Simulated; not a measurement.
**GeH (hydrogen-terminated (001) film, symmetric dihydride, 4 layers): the gap up the ladder of methods**

Wanted: a ladder of band gaps for GeH (hydrogen-terminated (001) film, symmetric dihydride, 4 layers), cheapest first.

Program: an electronic-structure code. Level of theory: density functionals, hybrids and G0W0, plane waves, PAW. Results are calculated unless marked as measured.

**1. Set-up**

The cell holds 8 atoms: 4 Ge and 4 H. Cell: a = 4.001 Å, b = 4.001 Å, c = 35.300 Å, α = 90.0°, β = 90.0°, γ = 90.0°. It derives from Ge. Vacuum lies along c.

The structure was relaxed with PBEsol (ions only). The runs that relaxed it are not among those shown. The Coulomb interaction is cut off across the vacuum.

**2. PBEsol on the 6×6×1 mesh**

The cheap functional maps the bands first; the places of the edges decide which points the dearer methods must see.

This step: DFT, PBEsol, plane waves, PAW; PAW set soft_1.

Input file input.yaml:

```yaml
crystal:
  lattice:
    - [4.000810168, 0.0, 0.0]
    - [0.0, 4.000810168, 0.0]
    - [0.0, 0.0, 35.3]
  atoms:
    - { symbol: Ge, position: [0.0, 0.0, 0.4410317727] }
    - { symbol: Ge, position: [1.0, 0.5, 0.4800650384] }
    - { symbol: Ge, position: [0.5, 0.5, 0.5199349616] }
    - { symbol: Ge, position: [0.5, 1.0, 0.5589682273] }
    - { symbol: H, position: [0.3043042595, 1.0, 0.4145219567] }
    - { symbol: H, position: [0.6956957405, 1.0, 0.4145219567] }
    - { symbol: H, position: [0.1956957405, 1.0, 0.5854780433] }
    - { symbol: H, position: [0.8043042595, 0.0, 0.5854780433] }
  periodic: [true, true, false]
kpoints:
  mp_grid: { grid: [6, 6, 1] }
  band_path:
    path: [[0, 0, 0], [0.5, 0, 0], [0.5, 0.5, 0], [0, 0.5, 0], [0, 0, 0]]
    npoints: 10
hamiltonian:
  xc: pbesol
  pseudopotentials: { kind: paw, paw: { folder: soft_1 }, xc_functional: pbe }
scf:
  occupations: { method: fermi_dirac, width: 0.02 }
  n_extra_bands: 6
output:
  eigenvalues: true
  write_density: true
  write_potential: true
  elf: true
  volumetric_format: npy
```

Started as:

```bash
$ dft run input.yaml --threads 3 --pin off --max-ram 92160MiB --backend cuda --events-out ev --progress --plain --runs-dir out --devices 1 --max-vram 13GiB
```

Numbers of over 12 decimals in the logs are rounded to 6 here.

Log:

```text
scf.n_extra_bands = 6 over 30 filled bands (N_el = 60.0): the run solves 36 bands
GPUs: using 1 of 1 available (devices: 1).
Engine: dft, x86_64-unknown-linux-gnu
Pseudopotentials: kind: paw
Pseudopotential: Ge, paw, valence charge 14, recommended cutoff 420 eV (normal), soft_1/Ge.paw
Pseudopotential: H, paw, valence charge 1, recommended cutoff 420 eV (normal), soft_1/H.paw
Functional definition: PBEsol
  exchange = pbesol_x
  correlation = pbesol_c
device memory: the entry about to start is reckoned to put 6.2 GiB on a device that reports 59.8 GiB free (of which the cap on the GPU budget leaves the run 13.0 GiB)
GPU FFT provider: cuFFT
GPU libraries: cuBLAS 13.8.2, cuFFT 12.4.0, cuSOLVER 12.3.4
Crystal: 8 atoms, lattice volume = 565.029 Å³
Basis set: ecut = 420 eV, 11037 PW (Γ)
Bands: 36, of which v1, the nominal top of the filled ones, is band 30 counted from 1 (29 counted from 0)
Symmetry: 8 space group operations
Space group: Pmma (ITA 51), of the structure as read, at distance tolerance 8.3e-5 Å
k-points: 16 of 36
Non-local potential: Ge, projectors of the file, l = 0: 2, l = 1: 2, l = 2: 3, l = 3: 1
Non-local potential: H, projectors of the file, l = 0: 2, l = 1: 1
PAW form: soft (Blöchl's): semilocal exchange-correlation on the pseudo side does not see the compensation charge
PAW frozen core: Ge, regenerated for the run's functional, and the local potential with it (the file was generated under x = pbe(κ = 0.804, μ = 0.219515), c = pbe(β = 0.066725))
PAW one-centre angular grid: Ge, 590 points (default); XC on 64 Gauss nodes
PAW one-centre angular grid: H, 110 points (default); XC on 64 Gauss nodes
Initial density: superposition of atomic densities (neutral atoms: chi_scale 0, normalization atom)
Initial wavefunctions: pseudopotential atomic-orbital guess
GPU buffer pool allocated for 174960 grid points (all kernels)
GPU transforms: local potential and band sums: pruned to the plane-wave sphere, on 27×27×240
Functional: x = pbesol(κ = 0.804, μ = 0.123457), c = pbesol(β = 0.046)
SCF iter   1: F=—  HF=-17076.308138 eV  |F-HF|=—  |Δ(HF+E_count)|=         —  Δρ=2.63e-2  dr2=3.35e0  ethr=3.10e-3  ⟨swp⟩=11.9  Hψ=3061  notcnv=0
preconditioner: auto → Resta (q_TF=auto, 1.877 Å⁻¹)  ε∞=1.3  [insulator: Δε(μ)=1.919 eV  Ē_g=21.502 eV  σ=0.020 eV  W_gap=1.00  n_scr=64 (ndim 8)  ℏωp=12.1 eV  f_vac=0.746  D(μ)=0.00/eV (n_scr^D=0)  ε∞_Penn≈1.3  vacuum switching on, ρ_ref=3.4e-2 e/Å³]
SCF iter   2: F=—  HF=-17075.468906 eV  |F-HF|=—  |Δ(HF+E_count)|=   8.39e-1  Δρ=1.07e-2  dr2=6.28e-1  ethr=3.10e-3  ⟨swp⟩=3.0  Hψ=955  notcnv=0  defer=27
SCF iter   3: F=—  HF=-17075.391381 eV  |F-HF|=—  |Δ(HF+E_count)|=   7.75e-2  Δρ=3.52e-3  dr2=3.54e-1  ethr=1.05e-3  ⟨swp⟩=4.5  Hψ=957  notcnv=0  defer=28
SCF iter   4: F=—  HF=-17075.307955 eV  |F-HF|=—  |Δ(HF+E_count)|=   8.34e-2  Δρ=1.00e-3  dr2=2.86e-3  ethr=5.90e-4  ⟨swp⟩=3.8  Hψ=948  notcnv=0  defer=27
SCF iter   5: F=—  HF=-17075.307882 eV  |F-HF|=—  |Δ(HF+E_count)|=   7.29e-5  Δρ=2.00e-4  dr2=1.78e-4  ethr=4.77e-6  ⟨swp⟩=3.7  Hψ=1189  notcnv=0  defer=26
SCF iter   6: F=—  HF=-17075.307929 eV  |F-HF|=—  |Δ(HF+E_count)|=   4.78e-5  Δρ=3.89e-5  dr2=6.41e-6  ethr=2.96e-7  ⟨swp⟩=2.1  Hψ=1031  notcnv=0  defer=26
SCF iter   7: F=—  HF=-17075.308104 eV  |F-HF|=—  |Δ(HF+E_count)|=   1.74e-4  Δρ=1.26e-5  dr2=5.84e-7  ethr=1.07e-8  ⟨swp⟩=2.9  Hψ=1140  notcnv=0  defer=26
SCF iter   8: F=-17075.308104 eV  HF=-17075.308104 eV  |F-HF|=1.12e-8  |Δ(HF+E_count)|=   3.50e-7  Δρ=3.18e-6  dr2=4.17e-8  ethr=1.67e-10  ⟨swp⟩=14.6  Hψ=2822  notcnv=0
SCF 1 converged in 8 iterations: F = -17075.308104 eV  dr2 = 4.17e-8
[...]
device memory: the entry about to start is reckoned to put 4.3 GiB on a device that reports 60.0 GiB free (of which the cap on the GPU budget leaves the run 13.0 GiB)
NSCF: frozen V_eff on 41 k-points
WARN: The output density's exchange-correlation potential varies sharply where the density is thin. Do not read a vacuum level from v_tot or v_xc, or from such a field of the output density. On a cell that repeats whose density bears no net charge and no dipole along the vacuum's axis use v_es (v_loc + v_h of the components); under efield.dipole_correction with no amplitude use v_es + v_field, which holds any externa [...]
SCF converged after 8 iterations
Free energy (F): -17075.308104 eV
Harris-Foulkes:  -17075.308104 eV  (|F-HF|=1.12e-8)
Internal energy: -17075.308104 eV  (E = F + TS)
E sigma→0 (E₀):  -17075.308104 eV
Fermi energy:    -4.115301 eV
--- Per-component energies (eV) ---
  E_band       = -1343.303173
  E_kinetic    = 424.682784
  E_local      = -148434.597817  (includes V_loc(G=0)·N_el)
  E_nonlocal   = 883.436222
  E_hartree    = 73631.886192
  E_xc         = -318.191501
  E_vxc        = -304.685773  (∫ρ·V_xc dr)
  E_paw        = -7895.337474  (= ΣΔE_a)
  E_vpaw       = -1175.911239  (= ΣTr[D̂ρ^β])
  E_aug_tail   = -0.003657  (compensation charges beyond the density's cutoff)
  E_ewald      = 64629.145395
  E_core_change = 3.671751  (= ΣΔE_core)
  E_smearing   = -0.000000  (= −TS)
  E_closure    = -0.000000  (closes the sum)
  Σ components = -17075.308104   (vs F -17075.308104, Δ=0.00e0)
--- Band table (eV; the first three rows and the last of 16) ---
  k-point 0: bands = [... 26 lower, -6.6281, -6.5425, -5.0808, -5.0699, -3.1786, -3.0232, -2.7931, -0.7618 (-0.7618°), ... 2 higher]
  k-point 1: bands = [... 26 lower, -6.5865, -6.4833, -6.2097, -5.1309, -2.9559, -1.7910, -1.4367 (-1.4367°), -1.2561 (-1.2561°), ... 2 higher]
  k-point 2: bands = [... 26 lower, -6.7070, -6.5037, -6.4379, -5.3433, -2.9699, -2.3133, -0.9269 (-0.9269°), -0.2062 (-0.2062°), ... 2 higher]
  k-point 15: bands = [... 26 lower, -7.5359, -7.5359, -7.4758, -7.4758, -2.1141, -2.1141, -1.8951, -1.8951, ... 2 higher]
  ° read free of the cell's end (the report's vacuum.weakly_bound_levels)
```

The job ended after 19 s (1 × NVIDIA H100 80GB HBM3 (shared by 6 runs) with 3 threads of AMD EPYC 7R13 (Zen 3), shared host; peak memory 1.1 GiB; 13 s of CPU time).

The column dr2 measures how far the density is from self-consistency, as an energy; F and HF (Harris–Foulkes) agree once it is small.

This step gave:

| Quantity | Value |
| --- | --- |
| filled bands | 30 |
| gap | 1.891 eV |
| valence top at | Γ |
| conduction bottom at | Γ |
| least direct gap | 1.891 eV |
| cell height | 35.30 Å |
| thickness between outer atoms | 6.035 Å |
| ionisation potential (top face) | 5.070 eV |
| electron affinity (top face) | 3.179 eV |

The gap is direct, at Γ.

**3. PBEsol+SOC on the 6×6×1 mesh**

The many-body steps leave out spin-orbit coupling, so its effect is taken from a two-component run, with twice the bands.

This step: DFT, PBEsol with spin-orbit coupling, plane waves, PAW; PAW set soft_1.

input.yaml: that of step 2 with these lines changed.

```diff
@@ -18,15 +18,14 @@
   band_path:
-    path: [[0, 0, 0], [0.5, 0, 0], [0.5, 0.5, 0], [0, 0.5, 0], [0, 0, 0]]
-    npoints: 10
+    path: [[0.0, 0.0, 0.0], [0.5, 0.0, 0.0], [0.5, 0.5, 0.0], [0.0, 0.5, 0.0]]
+    npoints: 1
 hamiltonian:
   xc: pbesol
-  pseudopotentials: { kind: paw, paw: { folder: soft_1 }, xc_functional: pbe }
+  pseudopotentials: { kind: paw_fr, paw: { folder: soft_1 }, xc_functional: pbe }
 scf:
-  occupations: { method: fermi_dirac, width: 0.02 }
-  n_extra_bands: 6
+  occupations: { method: fixed }
+  n_extra_bands: 12
+magnetization:
+  noncollinear: true
+  spin_orbit: true
 output:
   eigenvalues: true
-  write_density: true
-  write_potential: true
-  elf: true
-  volumetric_format: npy
```

Log:

```text
[...]
GPUs: using 1 of 1 available (devices: 1).
[...]
non-collinear run that drives no moment, with spin-orbit: no starting moment large enough to seed its density (crystal.atoms[].spin), no starting occupations that ask for one, no magnetisation constraint and no magnetic field, so the semilocal B_xc is pinned to zero
[...]
GPU FFT provider: cuFFT
GPU libraries: cuBLAS 13.8.2, cuFFT 12.4.0, cuSOLVER 12.3.4
Crystal: 8 atoms, lattice volume = 565.029 Å³
Basis set: ecut = 420 eV, 11037 PW (Γ)
Bands: 72, of which v1, the nominal top of the filled ones, is band 60 counted from 1 (59 counted from 0)
Symmetry: 8 space group operations + 8 with time reversal
[...]
k-points: 16 of 36
Projection manifold: j_resolved (fully-relativistic pseudo-atomic orbitals)
[...]
GPU buffer pool allocated for 174960 grid points (all kernels)
[...]
site 4: m = (+0.0000, +0.0000, +0.0000) μB, |m| = 0.0000 μB  (R = 0.63 Å)
  site 5: m = (+0.0000, +0.0000, +0.0000) μB, |m| = 0.0000 μB  (R = 0.63 Å)
  site 6: m = (+0.0000, +0.0000, +0.0000) μB, |m| = 0.0000 μB  (R = 0.63 Å)
  site 7: m = (+0.0000, +0.0000, +0.0000) μB, |m| = 0.0000 μB  (R = 0.63 Å)
Free energy (F): -17075.684909 eV
[...]
Internal energy: -17075.684909 eV  (E = F + TS)
E sigma→0 (E₀):  -17075.684909 eV
Fermi energy:    -5.002573 eV
[...]
--- Band table (eV; the first three rows and the last of 16) ---
  k-point 0: bands = [... 56 lower, -5.1448, -5.1448, -5.0026, -5.0026, -3.1761, -3.1761, -3.0213, -3.0213, ... 8 higher]
  k-point 1: bands = [... 56 lower, -6.2059, -6.2059, -5.1266, -5.1266, -2.9549, -2.9549, -1.7918, -1.7918, ... 8 higher]
  k-point 2: bands = [... 56 lower, -6.4206, -6.4206, -5.3403, -5.3403, -2.9690, -2.9690, -2.3119, -2.3119, ... 8 higher]
  k-point 15: bands = [... 56 lower, -7.4696, -7.4696, -7.4696, -7.4696, -2.1137, -2.1137, -2.1137, -2.1137, ... 8 higher]
  ° read free of the cell's end (the report's vacuum.weakly_bound_levels)
[key lines of the parts left out:]
SCF converged after 8 iterations
Magnetization: |M| = 0.0000 μB,  M = (+0.0000, +0.0000, +0.0000) μB
```

Run time: 11 s. Hardware: 1 × NVIDIA H100 80GB HBM3 (shared by 6 runs) with 3 threads; peak memory 1.1 GiB; 15 s of CPU time.

Numbers from this step:

| Quantity | Value |
| --- | --- |
| gap | 1.827 eV |
| valence top at | Γ |
| conduction bottom at | Γ |
| least direct gap | 1.827 eV |
| cell height | 35.30 Å |
| thickness between outer atoms | 6.035 Å |
| ionisation potential (top face) | 5.003 eV |
| electron affinity (top face) | 3.176 eV |

The gap stands −0.06 eV against PBEsol.

**4. HSE06 on the 6×6×1 mesh**

HSE06 mixes in a quarter of exact exchange at short range. Exchange couples all pairs of k points, which makes a full band path dear, so levels are read on the mesh and at chosen points.

This step: DFT, HSE06, plane waves, PAW; PAW set soft_1.

input.yaml: that of step 3 with these lines changed.

```diff
@@ -21,10 +21,7 @@
 hamiltonian:
-  xc: pbesol
-  pseudopotentials: { kind: paw_fr, paw: { folder: soft_1 }, xc_functional: pbe }
+  xc: hse06
+  pseudopotentials: { kind: paw, paw: { folder: soft_1 } }
 scf:
   occupations: { method: fixed }
-  n_extra_bands: 12
-magnetization:
-  noncollinear: true
-  spin_orbit: true
+  n_extra_bands: 6
 output:
```

Log:

```text
[...]
GPUs: using 1 of 1 available (devices: 1).
[...]
davidson cushion auto → on  (no smearing: the cushion is to keep the highest requested band from converging to the state above it; pin scf.eigensolver.cushion to override)
[...]
GPU FFT provider: cuFFT
GPU libraries: cuBLAS 13.8.2, cuFFT 12.4.0, cuSOLVER 12.3.4
Crystal: 8 atoms, lattice volume = 565.029 Å³
Basis set: ecut = 420 eV, 11037 PW (Γ)
[...]
k-point 0: bands = [... 26 lower, -7.1719, -7.0579, -5.5906, -5.4689, -2.7287, -2.6978, -2.4672, -0.3732, ... 2 higher]
  k-point 1: bands = [... 26 lower, -7.3575, -6.9419, -6.6998, -5.6448, -2.5523, -1.4081, -0.9313, -0.8271, ... 2 higher]
  k-point 2: bands = [... 26 lower, -7.4458, -7.2094, -6.9990, -5.8308, -2.5359, -1.8903, -0.5250, 0.2322, ... 2 higher]
  k-point 15: bands = [... 26 lower, -8.2368, -8.2368, -8.0805, -8.0805, -1.7796, -1.7796, -1.4814, -1.4814, ... 2 higher]
  the weakly bound empty levels are not read free of the cell's end (exact_exchange)
[key lines of the parts left out:]
Free energy (F): -17245.853829 eV
Fermi energy:    -5.468912 eV
```

Run time: 57 s. Hardware: 1 × NVIDIA H100 80GB HBM3 (shared by 6 runs) with 3 threads; peak memory 1.9 GiB.

Numbers from this step:

```
gap                             : 2.699 eV
valence top at                  : Γ
conduction bottom at            : k = (0.333, 0.000, 0.000)
least direct gap                : 2.740 eV
ionisation potential (top face) : 5.469 eV
electron affinity (top face)    : 2.769 eV
```

The gap stands +0.81 eV against PBEsol, and the conduction bottom moves to (0.333, 0.000, 0.000).

**5. G0W0@PBEsol, 4×4×1 mesh, 833 empty bands, screening to 75 eV, PAW set soft_1 files**

Now the one-shot GW correction: screening in the RPA, then the self-energy of the levels asked for. This step takes PAW set soft_1 files.

This step: G0W0 on PBEsol, plane waves, PAW; PAW set soft_1.

input.yaml: that of step 4 with these lines changed.

```diff
@@ -16,13 +16,14 @@
 kpoints:
-  mp_grid: { grid: [6, 6, 1] }
-  band_path:
-    path: [[0.0, 0.0, 0.0], [0.5, 0.0, 0.0], [0.5, 0.5, 0.0], [0.0, 0.5, 0.0]]
-    npoints: 1
+  mp_grid: { grid: [4, 4, 1] }
 hamiltonian:
-  xc: hse06
-  pseudopotentials: { kind: paw, paw: { folder: soft_1 } }
+  xc: pbesol
+  pseudopotentials: { kind: paw, paw: { folder: soft_1 }, xc_functional: pbe }
 scf:
   occupations: { method: fixed }
-  n_extra_bands: 6
-output:
-  eigenvalues: true
+  convergence: { dr2_threshold: 1.0e-10 }
+gw:
+  n_empty_bands: 833
+  ecut_chi: 75.0
+  qp_bands: [v2, c2]
+  qp_kpoints: band_edges
+  screening: { model: contour_deformation }
```

Log:

```text
GPUs: using 1 of 1 available (devices: 1).
[...]
GPU FFT provider: cuFFT
GPU libraries: cuBLAS 13.8.2, cuFFT 12.4.0, cuSOLVER 12.3.4
Crystal: 8 atoms, lattice volume = 565.029 Å³
Basis set: ecut = 420 eV, 11037 PW (Γ)
Bands: 38, of which v1, the nominal top of the filled ones, is band 30 counted from 1 (29 counted from 0)
Symmetry: 8 space group operations
[...]
k-points: 9 of 16
[...]
1    32     -2.1078    -6.8281    -3.4838   -10.7938  0.7575    -1.6187    -1.6259  root
[...]
8    29     -7.4491   -14.7017     1.8638   -12.2741  0.7126    -8.0255    -8.0129  root
     8    30     -7.4491   -14.7017     1.8638   -12.2741  0.7126    -8.0255    -8.0129  root
     8    31     -2.0937    -6.5051    -3.5364   -10.3866  0.7501    -1.7450    -1.7486  root
     8    32     -2.0937    -6.5051    -3.5364   -10.3866  0.7501    -1.7450    -1.7486  root
[key lines of the parts left out:]
SCF converged after 11 iterations
Free energy (F): -17075.171854 eV
Fermi energy:    -5.042300 eV
```

Wall time 40 s (1 × NVIDIA H100 80GB HBM3 (shared by 6 runs) with 3 threads); peak memory 3.6 GiB; 67 s of CPU time.

This step gave:

```yaml
bands_summed: 863
plane_waves_in_the_screening_matrix: 797
g0w0_gap_on_the_mesh: 2.923 eV
k_of_the_valence_top: 0, 0, 0
k_of_the_conduction_bottom: 0, 0, 0
starting_gap_on_the_mesh: 1.887 eV
least_direct_g0w0_gap_on_the_computed_points: 2.923 eV
```

The gap on the mesh goes from 1.89 eV to 2.92 eV, a correction of +1.04 eV, though a band edge has moved to another state.

**6. Gap and cost by level**

Times are wall times on 1 × NVIDIA H100 80GB HBM3 (shared by 6 runs) with 3 threads of AMD EPYC 7R13 (Zen 3), shared host, good to a factor of about two. G0W0 rows are gaps on the mesh, lowered by the amount that the mesh misses the start's edges, a rough step that assumes the same correction there, and left as they are where G0W0 moved an edge. Each GW time includes its own self-consistent start, and the row with a band path holds that path's cost.

| level | mesh | empty bands, cutoff | gap (eV) | least direct gap (eV) | time |
| --- | --- | --- | --- | --- | --- |
| PBEsol | 6×6×1 | - | 1.89 | 1.89 | 19 s |
| PBEsol+SOC | 6×6×1 | - | 1.83 | 1.83 | 11 s |
| HSE06 | 6×6×1 | - | 2.70 | 2.74 | 57 s |
| G0W0@PBEsol | 4×4×1 | 833, 75 eV | 2.92 | - | 40 s |

**7. Outcome**

```json
{"PBEsol": "1.89 eV", "PBEsol+SOC": "1.83 eV", "HSE06": "2.70 eV", "G0W0@PBEsol": "2.92 eV (863 bands)", "how G0W0 is read": "gap on the mesh, lowered by the amount that the mesh misses the start's edges, a rough step that assumes the same correction there", "known limits": "not at the basis limit; coarse mesh for a sheet; no spin-orbit coupling"}
```

The lowest rung within 0.25 eV of G0W0@PBEsol is HSE06 (2.70 eV). Of the functionals, HSE06 lies nearest G0W0@PBEsol (−0.22 eV). Spin-orbit coupling changes the PBEsol gap by −0.06 eV; only rows marked SOC hold it. G0W0 puts an edge on another state, which the coupling can shift by another amount. Bands and cutoff are finite, so the gap is not at the basis limit. The miss can reach some tenths of an eV and take either sign; the mesh is an error of its own. In a film the band edges may be surface states, so its gap need not approach the bulk's. At these cutoffs the gaps of films stand short of the band limit, often by tenths of an eV, while the trend with thickness is less touched. The mesh in the plane is coarse for a sheet; gap and any exciton binding can still move on denser ones.

[Paths, hosts, dates, memory and timing lines, banners, echoed tables and standing remarks are left out of the program output.]

[Logs are printed without paths, hosts, clocks, repeated set-up lines and the standing remarks that a program may print on its own settings, such as how far it seeks lower states.]

[Runs of the session that timed out or met a known fault of the program may be left out.]

[Cells called generated may have been cut or substituted from an entry of the Crystallography Open Database or the Materials Project.]

[Hosts, paths, dates, database ids (printed as entryN), source tags and the programs' standing remarks are cut or masked in the printed files.]
